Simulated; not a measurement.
## Y on V(110): change of the work function

How does one ordered layer of Y (shortbridge site) change the work function of V(110), and what dipole does each adsorbate carry?

Calculated with an electronic-structure code; plane-wave DFT, RPBE, built-in PAW, in the first sound run; inputs show where later runs differ.

Most raw output is cut from this account.

## (1) The structure

The cell holds 4 atoms: 4 V. Its edges and angles: a = 2.615 Å, b = 2.615 Å, c = 24.406 Å, α = 90.0°, β = 90.0°, γ = 70.5°. Vacuum lies along c.

## (2) The clean slab

The bare slab comes first, as the zero from which every change is counted. The two lowest layers are held at bulk places and the upper ones relax. The dipole correction removes the false field that a one-sided slab makes across the periodic vacuum, so each face gets a flat vacuum level of its own.

Input file input.yaml:

```yaml
crystal:
  lattice:
    - [2.1354624792, -1.51, 0.0]
    - [2.1354624792, 1.51, 0.0]
    - [0.0, 0.0, 24.4063874376]
  atoms:
    - { symbol: V, position: [0.0, 0.0, 0.368755926] }
    - { symbol: V, position: [0.5, 0.5, 0.4562519753] }
    - { symbol: V, position: [0.0, 0.0, 0.5437480247] }
    - { symbol: V, position: [0.5, 0.5, 0.631244074] }
kpoints:
  mp_grid: { grid: [12, 12, 1] }
hamiltonian:
  xc: rpbe
scf:
  occupations: { method: fermi_dirac, width: 0.1 }
  convergence: { dr2_threshold: 1.0e-08 }
efield:
  axis: 3
  dipole_correction: true
  ramp_position: 0.97
  ramp_width: 0.06
relax:
  f_tol: 0.02
  max_steps: 60
  constraints: [{ sites: [0, 1] }]
output:
  write_potential: true
  write_density: true
  volumetric_format: npy
```

Started as:

```
$ dft run input.yaml --threads 4 --pin off --max-ram 6144MiB --backend cpu --events-out ev --progress --plain --runs-dir out
```

Run time: 42 s. Hardware: 4 threads of Arm Neoverse N1, shared host; peak memory 0.52 GiB; 2.8 min of CPU time.

This run has no spin polarisation, although V can carry a moment.

Step by step:

```csv
step,energy less that of the first step (eV),largest force component (eV/Å)
1,0.0000,0.3886
2,-0.0218,0.1862
3,-0.0262,0.0354
4,-0.0263,0.0010
```

Forces are held to the 4 operations that the run works with; a distortion that breaks them can't arise in this run.

The atoms that moved most (Å):

```csv
atom,dx,dy,dz,length
V4,0.000,0.000,-0.128,0.128
```

The relaxed structure:

```xyz
4
Lattice="2.1355 -1.5100 0.0000 2.1355 1.5100 0.0000 0.0000 0.0000 24.4064" Properties=species:S:1:pos:R:3
V     0.0000    0.0000    9.0000
V     2.1355    0.0000   11.1355
V     0.0000    0.0000   13.2668
V     2.1355    0.0000   15.2787
```

This step gave:

* energy at zero smearing: -11665.4521 eV
* work function, upper face: 4.601 eV
* work function, lower face: 4.667 eV
* dipole along the normal: 0.002367 e·Å
* step between the vacuum levels: -0.06642 eV

Running mean over 2.135 Å of the planar mean; the ramp of the sawtooth is left out. Table of electron's electrostatic potential energy less the Fermi level by z:

```csv
z (Å),electron's electrostatic potential energy less the Fermi level (eV)
3.0,4.67
3.5,4.67
4.0,4.67
4.5,4.66
5.0,4.65
5.5,4.62
6.0,4.53
6.5,4.24
7.0,3.37
7.5,0.830
8.0,-3.11
8.5,-6.61
9.0,-7.95
9.5,-7.95
10.0,-7.84
10.5,-7.80
11.0,-7.80
11.5,-7.81
12.0,-7.83
12.5,-7.83
13.0,-7.85
13.5,-8.17
14.0,-8.65
14.5,-8.74
15.0,-8.43
15.5,-7.72
16.0,-5.27
16.5,-1.36
17.0,2.18
17.5,3.82
18.0,4.34
18.5,4.52
19.0,4.57
19.5,4.59
20.0,4.60
20.5,4.60
21.0,4.60
```

The relaxation took 4 steps and lowered the energy by 0.026 eV; the largest force on the free atoms ends at 0.0010 eV/Å.

The work function of the upper face is 4.60 eV.

## (3) The covered slab

System of this step: YV16 (Y/V(110)). The cell holds 17 atoms: 16 V and 1 Y. Cell: a = 5.231 Å, b = 5.231 Å, c = 27.634 Å, α = 90.0°, β = 90.0°, γ = 70.5°. Vacuum lies along c.

The clean slab as it ended is repeated in the plane and the adsorbate is set on one face; the cell's size fixes the coverage, and the k-mesh shrinks with it to keep the sampling density about even. Adsorbate and upper layers relax, since the dipole depends on the height.

Input file input.yaml:

```yaml
crystal:
  lattice:
    - [4.2709249584, -3.02, 0.0]
    - [4.2709249584, 3.02, 0.0]
    - [0.0, 0.0, 27.6343546322]
  atoms:
    - { symbol: V, position: [0.0, 0.0, 0.3256815699] }
    - { symbol: V, position: [0.25, 0.25, 0.4029572113] }
    - { symbol: V, position: [0.0, 0.0, 0.4800847182] }
    - { symbol: V, position: [0.25, 0.25, 0.5528862217] }
    - { symbol: V, position: [0.0, 0.5, 0.3256815699] }
    - { symbol: V, position: [0.25, 0.75, 0.4029572113] }
    - { symbol: V, position: [0.0, 0.5, 0.4800847182] }
    - { symbol: V, position: [0.25, 0.75, 0.5528862217] }
    - { symbol: V, position: [0.5, 0.0, 0.3256815699] }
    - { symbol: V, position: [0.75, 0.25, 0.4029572113] }
    - { symbol: V, position: [0.5, 0.0, 0.4800847182] }
    - { symbol: V, position: [0.75, 0.25, 0.5528862217] }
    - { symbol: V, position: [0.5, 0.5, 0.3256815699] }
    - { symbol: V, position: [0.75, 0.75, 0.4029572113] }
    - { symbol: V, position: [0.5, 0.5, 0.4800847182] }
    - { symbol: V, position: [0.75, 0.75, 0.5528862217] }
    - { symbol: "Y", position: [0.0, 0.25, 0.6743184301] }
kpoints:
  mp_grid: { grid: [6, 6, 1] }
hamiltonian:
  xc: rpbe
scf:
  occupations: { method: fermi_dirac, width: 0.1 }
  convergence: { dr2_threshold: 1.0e-08 }
efield:
  axis: 3
  dipole_correction: true
  ramp_position: 0.97
  ramp_width: 0.06
relax:
  f_tol: 0.02
  max_steps: 60
  constraints: [{ sites: [0, 1, 4, 5, 8, 9, 12, 13] }]
output:
  bader: true
  dos: { projected: true, e_range: [-8, 4] }
  write_potential: true
  write_density: true
  volumetric_format: npy
  elf: true
```

It took 16 min on 4 threads; peak memory 3.2 GiB.

Step by step:

```csv
step,energy less that of the first step (eV),largest force component (eV/Å)
1,0.0000,1.7728
2,-0.4110,1.8376
3,-0.8068,1.7432
4,-1.1771,1.3222
5,-1.4001,0.5480
6,-1.4540,0.1261
7,-1.4579,0.0190
```

Forces are held to the 2 operations that the run works with; a distortion that breaks them can't arise in this run.

The atoms that moved most (Å):

```csv
atom,dx,dy,dz,length
Y17,0.000,0.000,-0.947,0.947
V16,0.009,-0.017,0.173,0.174
V8,-0.009,0.017,0.173,0.174
V4,-0.003,0.003,-0.041,0.041
V12,0.003,-0.003,-0.041,0.041
V3,-0.009,-0.012,-0.005,0.015
V7,0.009,0.012,-0.005,0.015
V15,0.001,0.010,0.001,0.010
```

Final coordinates:

```
V Y
1.0
     4.27092   -3.02000    0.00000
     4.27092    3.02000    0.00000
     0.00000    0.00000   27.63435
V Y
16 1
Direct
  0.00000 0.00000 0.32568
  0.25000 0.25000 0.40296
  0.00090 0.99709 0.47992
  0.24907 0.25016 0.55140
  0.00000 0.50000 0.32568
  0.25000 0.75000 0.40296
  0.99910 0.50291 0.47992
  0.24613 0.75188 0.55915
  0.50000 0.00000 0.32568
  0.75000 0.25000 0.40296
  0.50151 0.99830 0.48013
  0.75093 0.24984 0.55140
  0.50000 0.50000 0.32568
  0.75000 0.75000 0.40296
  0.49849 0.50170 0.48013
  0.75387 0.74812 0.55915
  0.00000 0.25000 0.64004
```

This step gave:

| Property | Result |
| --- | --- |
| energy at zero smearing | -50517.5036 eV |
| work function, upper face | 2.320 eV |
| work function, lower face | 4.644 eV |
| dipole along the normal | 0.3312 e·Å |
| step between the vacuum levels | -2.324 eV |

Running mean over 2.135 Å of the planar mean; the ramp of the sawtooth is left out. The electron's electrostatic potential energy less the Fermi level by z:

```csv
z (Å),electron's electrostatic potential energy less the Fermi level (eV)
3.5,4.64
4.0,4.64
4.5,4.64
5.0,4.63
5.5,4.60
6.0,4.50
6.5,4.22
7.0,3.35
7.5,0.819
8.0,-3.12
8.5,-6.63
9.0,-7.95
9.5,-7.95
10.0,-7.84
10.5,-7.81
11.0,-7.81
11.5,-7.83
12.0,-7.85
12.5,-7.86
13.0,-7.88
13.5,-8.06
14.0,-8.26
14.5,-8.25
15.0,-8.07
15.5,-7.74
16.0,-6.25
16.5,-4.11
17.0,-2.51
17.5,-2.17
18.0,-2.11
18.5,-1.26
19.0,0.191
19.5,1.38
20.0,1.92
20.5,2.14
21.0,2.24
21.5,2.29
22.0,2.31
22.5,2.31
23.0,2.32
23.5,2.32
24.0,2.32
```

The density of states has structure finer than the step of the table below, so its rows give means over 0.2 eV, whole bins alone (the curve runs from -8 to 1.08 eV). Peaks (eV: height): -1.23: 43.7, -1.14: 49.2, -0.93: 46.4, -0.75: 43.2, -0.54: 39.2, -0.27: 42.1, -0.09: 32.3.

Density of states against energy, zero at the Fermi level; means over each step:

```csv
energy (eV),density of states (states/eV a cell)
-6.4,0
-6.2,0.234
-6.0,1.01
-5.8,0.924
-5.6,1.03
-5.4,1.02
-5.2,1.15
-5.0,2.20
-4.8,2.57
-4.6,2.61
-4.4,2.81
-4.2,1.71
-4.0,1.59
-3.8,5.73
-3.6,3.86
-3.4,6.12
-3.2,5.39
-3.0,9.30
-2.8,18.5
-2.6,13.6
-2.4,21.8
-2.2,24.2
-2.0,18.3
-1.8,20.1
-1.6,15.5
-1.4,13.0
-1.2,33.8
-1.0,38.9
-0.8,35.4
-0.6,31.9
-0.4,32.6
-0.2,33.7
0.0,29.4
0.2,25.9
0.4,22.1
0.6,18.5
0.8,18.0
```

Projected DOS per atom over height of the atomic layer and energy from the Fermi level. Layers: V4 V4 V4 V4 Y from below.

Ten even steps from '0' (0.00 states/eV) to '9' (3.41 states/eV), each cell a mean:
```
31125
21249
53345
74453
65552
45553
22234
33331
24431
13320
01100
00000
00000
00000
00000
00000
00000
00000
00000
00000
00000
00000
```
Columns: height of the atomic layer (Å) from 9 to 17.7 (not evenly spaced); rows upwards: energy from the Fermi level (eV) from -7.96 to 1.04.

ELF in the ca plane at fractional y = 0.250, with atoms of V and Y within 0.2 Å of it. It is the smooth field of the valence electrons, not physical close to the nuclei.

Ten even steps from '0' (0.00) to '9' (0.84), each cell a mean:
```
33345322235433454222343898995224432100000000
33443256423533442365322489973123331100000000
44542488842544533788611135421112221000000000
54542588842555543888611211000111110000000000
43442378623544442687412332111111000000000000
33344223224533453233113454321110000000000000
33355422356432355322234555432110000000000000
33345322235533354222224554322110000000000000
33443256423533442365212443211111000000000000
44542488832544543788612221000111100000000000
54542588842555533888721112210112211000000000
43442378622544442687411268851123321000000000
33344223224433453233232699984223432100000000
33355422356432355433553896896224432100000000
```
Columns run along c (16.0 Å, from fractional 0.31 to 0.89 of the cell), rows up along a (5.2 Å). Atoms in or near the plane, at fractional coordinates: V at (0.40, 0.25), V at (0.55, 0.25), V at (0.40, 0.75), V at (0.55, 0.75), Y at (0.64, 0.00).

Electrostatic potential energy in the ca plane at fractional y = 0.250, with atoms of V and Y within 0.2 Å of it. With pseudopotentials it is smooth inside the atoms' cores, unlike the true potential.

Ten even steps from '0' (-29 eV) to '9' (7 eV), each cell a mean:
```
88899876789988898767886000005899999999999999
88898510268988987211477400037899999999999999
99997101028999984011168754568899999999999999
99997112027999983021058888888999999999999999
88998300048999985100279999999999999999999999
88898743579988898534689999999999999999999999
88899987899988899888899999999999999999999999
88899876789988898766899999999999999999999999
88898511268988887311489999999999999999999999
99997201028999984011168998889999999999999999
99997112027999983021058876778999999999999999
88998300048999985000267521257899999999999999
88898743579988898534686200016899999999999999
88899988899988899888886000005889999999999999
```
Columns run along c (16.0 Å, from fractional 0.31 to 0.89 of the cell; values clipped at the 3rd and 97th percentile), rows up along a (5.2 Å). Atoms in or near the plane, at fractional coordinates: V at (0.40, 0.25), V at (0.55, 0.25), V at (0.40, 0.75), V at (0.55, 0.75), Y at (0.64, 0.00).

Valence density in the ca plane at fractional y = 0.250, with atoms of V and Y within 0.2 Å of it. It is the smooth field of the valence electrons, not physical close to the nuclei.

Values in units of 1e0 e/Å³, 8 rows by 16 columns, each cell a mean:
```
0.3 0.3 0.9 0.4 0.3 0.3 0.9 0.5 1.2 2.7 0.3 0.0 0.0 0.0 0.0 0.0
0.2 0.4 8.2 2.0 0.2 0.3 7.1 3.3 0.2 0.4 0.1 0.0 0.0 0.0 0.0 0.0
0.2 0.3 5.6 1.4 0.2 0.3 4.8 2.2 0.1 0.0 0.0 0.0 0.0 0.0 0.0 0.0
0.3 0.2 0.4 0.3 0.3 0.3 0.4 0.2 0.1 0.0 0.0 0.0 0.0 0.0 0.0 0.0
0.3 0.3 0.9 0.4 0.3 0.3 0.8 0.4 0.1 0.0 0.0 0.0 0.0 0.0 0.0 0.0
0.2 0.4 8.2 2.0 0.2 0.3 7.1 3.2 0.1 0.1 0.0 0.0 0.0 0.0 0.0 0.0
0.2 0.3 5.6 1.4 0.2 0.3 4.9 2.3 0.4 0.9 0.1 0.0 0.0 0.0 0.0 0.0
0.3 0.2 0.4 0.3 0.3 0.3 0.4 0.4 1.5 3.1 0.4 0.0 0.0 0.0 0.0 0.0
```
Columns run along c (16.0 Å, from fractional 0.31 to 0.89 of the cell), rows up along a (5.2 Å). Atoms in or near the plane, at fractional coordinates: V at (0.40, 0.25), V at (0.55, 0.25), V at (0.40, 0.75), V at (0.55, 0.75), Y at (0.64, 0.00).

The relaxation took 7 steps and lowered the energy by 1.5 eV; the largest force on the free atoms ends at 0.019 eV/Å.

By hand: a sheet of dipoles makes a step −p/(ε₀A) in the electron's potential. With e/ε₀ = 180.95 V·Å, p = 0.3312 e·Å and A = 25.80 Å², that is −180.95 × (0.3312) / 25.80 = -2.324 eV, and the two vacuum levels of the run differ by -2.324 eV.

The covered face has 2.32 eV, -2.28 eV against the clean one; the bare back face has moved by -0.02 eV, a measure of how thin the slab is.

## (4) Work function against coverage

This step: plane-wave DFT, RPBE, built-in PAW; work function against coverage.

The runs are now put side by side.

This step gave:

```
work function of the clean face     : 4.601 eV
largest change of the work function : -2.281 eV
```

The work function of the covered face by coverage:

```csv
coverage (adsorbates/nm²),work function of the covered face (eV)
0.00,4.60
3.88,2.32
```

The dipole per adsorbate comes from the change of the cell's dipole. Coverage, by row:

```csv
coverage (1/nm²),coverage (ML),work function (eV),change (eV),"dipole per adsorbate, positive end outwards (debye)",mean height of the added atoms over the highest substrate atom (Å)
3.877,0.25,2.32,-2.281,1.546,2.235
```

## (5) The 0.25 ML cell at another level of theory

This step: plane-wave DFT, PBE, JTH PAW.

The geometry is kept and the functional is PBE; other changes against the main runs: JTH PAW files and cutoff 420 → n/a.

Input file input.yaml:

```yaml
crystal:
  lattice:
    - [4.2709249584, -3.02, 0.0]
    - [4.2709249584, 3.02, 0.0]
    - [0.0, 0.0, 27.6343546322]
  atoms:
    - { symbol: V, position: [0.0, 0.0, 0.3256815699] }
    - { symbol: V, position: [0.25, 0.25, 0.4029572113] }
    - { symbol: V, position: [0.0008965513, -0.0029126212, 0.4799207996] }
    - { symbol: V, position: [0.2490700634, 0.2501577499, 0.5514027483] }
    - { symbol: V, position: [0.0, 0.5, 0.3256815699] }
    - { symbol: V, position: [0.25, 0.75, 0.4029572113] }
    - { symbol: V, position: [-0.0008965513, 0.5029126212, 0.4799207996] }
    - { symbol: V, position: [0.2461263592, 0.7518787665, 0.5591507944] }
    - { symbol: V, position: [0.5, 0.0, 0.3256815699] }
    - { symbol: V, position: [0.75, 0.25, 0.4029572113] }
    - { symbol: V, position: [0.5015097312, -0.001697046, 0.4801317583] }
    - { symbol: V, position: [0.7509299366, 0.2498422501, 0.5514027483] }
    - { symbol: V, position: [0.5, 0.5, 0.3256815699] }
    - { symbol: V, position: [0.75, 0.75, 0.4029572113] }
    - { symbol: V, position: [0.4984902688, 0.501697046, 0.4801317583] }
    - { symbol: V, position: [0.7538736408, 0.7481212335, 0.5591507944] }
    - { symbol: "Y", position: [0.0, 0.25, 0.640044122] }
kpoints:
  mp_grid: { grid: [6, 6, 1] }
hamiltonian:
  xc: pbe
  pseudopotentials: { kind: paw, source: jth }
scf:
  occupations: { method: fermi_dirac, width: 0.1 }
  convergence: { dr2_threshold: 1.0e-08 }
efield:
  axis: 3
  dipole_correction: true
  ramp_position: 0.97
  ramp_width: 0.06
output:
  write_potential: true
  write_density: true
  volumetric_format: npy
```

Wall time 2.7 s (4 threads); peak memory 0.49 GiB.

The program refused the input before any cycle.

## (6) The 0.25 ML cell at another level of theory, cutoff 420 eV, functional PBEsol

This step: plane-wave DFT, PBEsol, built-in PAW.

The geometry is kept and the functional is PBEsol.

input.yaml: that of step 5 with these lines changed.

```diff
@@ -26,4 +26,3 @@
 hamiltonian:
-  xc: pbe
-  pseudopotentials: { kind: paw, source: jth }
+  xc: pbesol
 scf:
```

Elapsed: 2.7 min, on 4 threads; peak memory 3.2 GiB.

Numbers from this step:

```yaml
energy_at_zero_smearing: -49950.6411 eV
work_function_upper_face: 2.481 eV
work_function_lower_face: 4.853 eV
dipole_along_the_normal: 0.3382 e·Å
step_between_the_vacuum_levels: -2.373 eV
```

The work function comes to 2.48 eV, +0.16 eV from the first level.

## (7) The 0.25 ML cell at another level of theory, cutoff 420 eV, functional LDA

This step: plane-wave DFT, LDA, built-in PAW.

The geometry is kept and the functional is LDA.

input.yaml: that of step 6 with these lines changed.

```diff
@@ -26,3 +26,3 @@
 hamiltonian:
-  xc: pbesol
+  xc: lda
 scf:
```

Run time: 2.5 min. Hardware: 4 threads; peak memory 3.2 GiB; 10 min of CPU time.

The work function comes to 2.64 eV, +0.32 eV from the first level.

## (8) The 0.25 ML cell at another level of theory, cutoff 500 eV, functional r2SCAN

This step: plane-wave DFT, r2SCAN, built-in PAW.

The geometry is kept and the functional is r2SCAN; other changes against the main runs: cutoff 420 → 500.

input.yaml: that of step 7 with these lines changed.

```diff
@@ -26,3 +26,3 @@
 hamiltonian:
-  xc: lda
+  xc: r2scan
 scf:
```

Elapsed: 5.7 min, on 4 threads; peak memory 4.9 GiB.

The work function comes to 2.36 eV, +0.04 eV from the first level.

## (9) The series together

Times are for 4 threads of Arm Neoverse N1, shared host. The runs compared:

```csv
no.,functional,"work function, upper face (eV)",dipole along the normal (e·Å),time,memory (GiB)
1,pbesol,2.481,0.3382,2.7 min,3.2
2,lda,2.644,0.3334,2.5 min,3.2
3,r2scan,2.357,0.3606,5.7 min,4.9
```

(Continued in part 2 of 2.)

[Logs are printed without paths, hosts, clocks, repeated set-up lines and the standing remarks that a program may print on its own settings, such as how far it seeks lower states.]

[Hosts, paths, dates, database ids (printed as entryN), source tags and the programs' standing remarks are cut or masked in the printed files.]

[Maps of the electrostatic potential energy from the program leave out the sawtooth potential of an applied field or a dipole correction, so their vacuum need not be flat; planar profiles and work functions include it.]

[The density of states shown here was stored with 400 of the rows of the run's finer table, so its peaks can read low, often by over a quarter, or be missed, and its means over a window can be off by a tenth or more.]
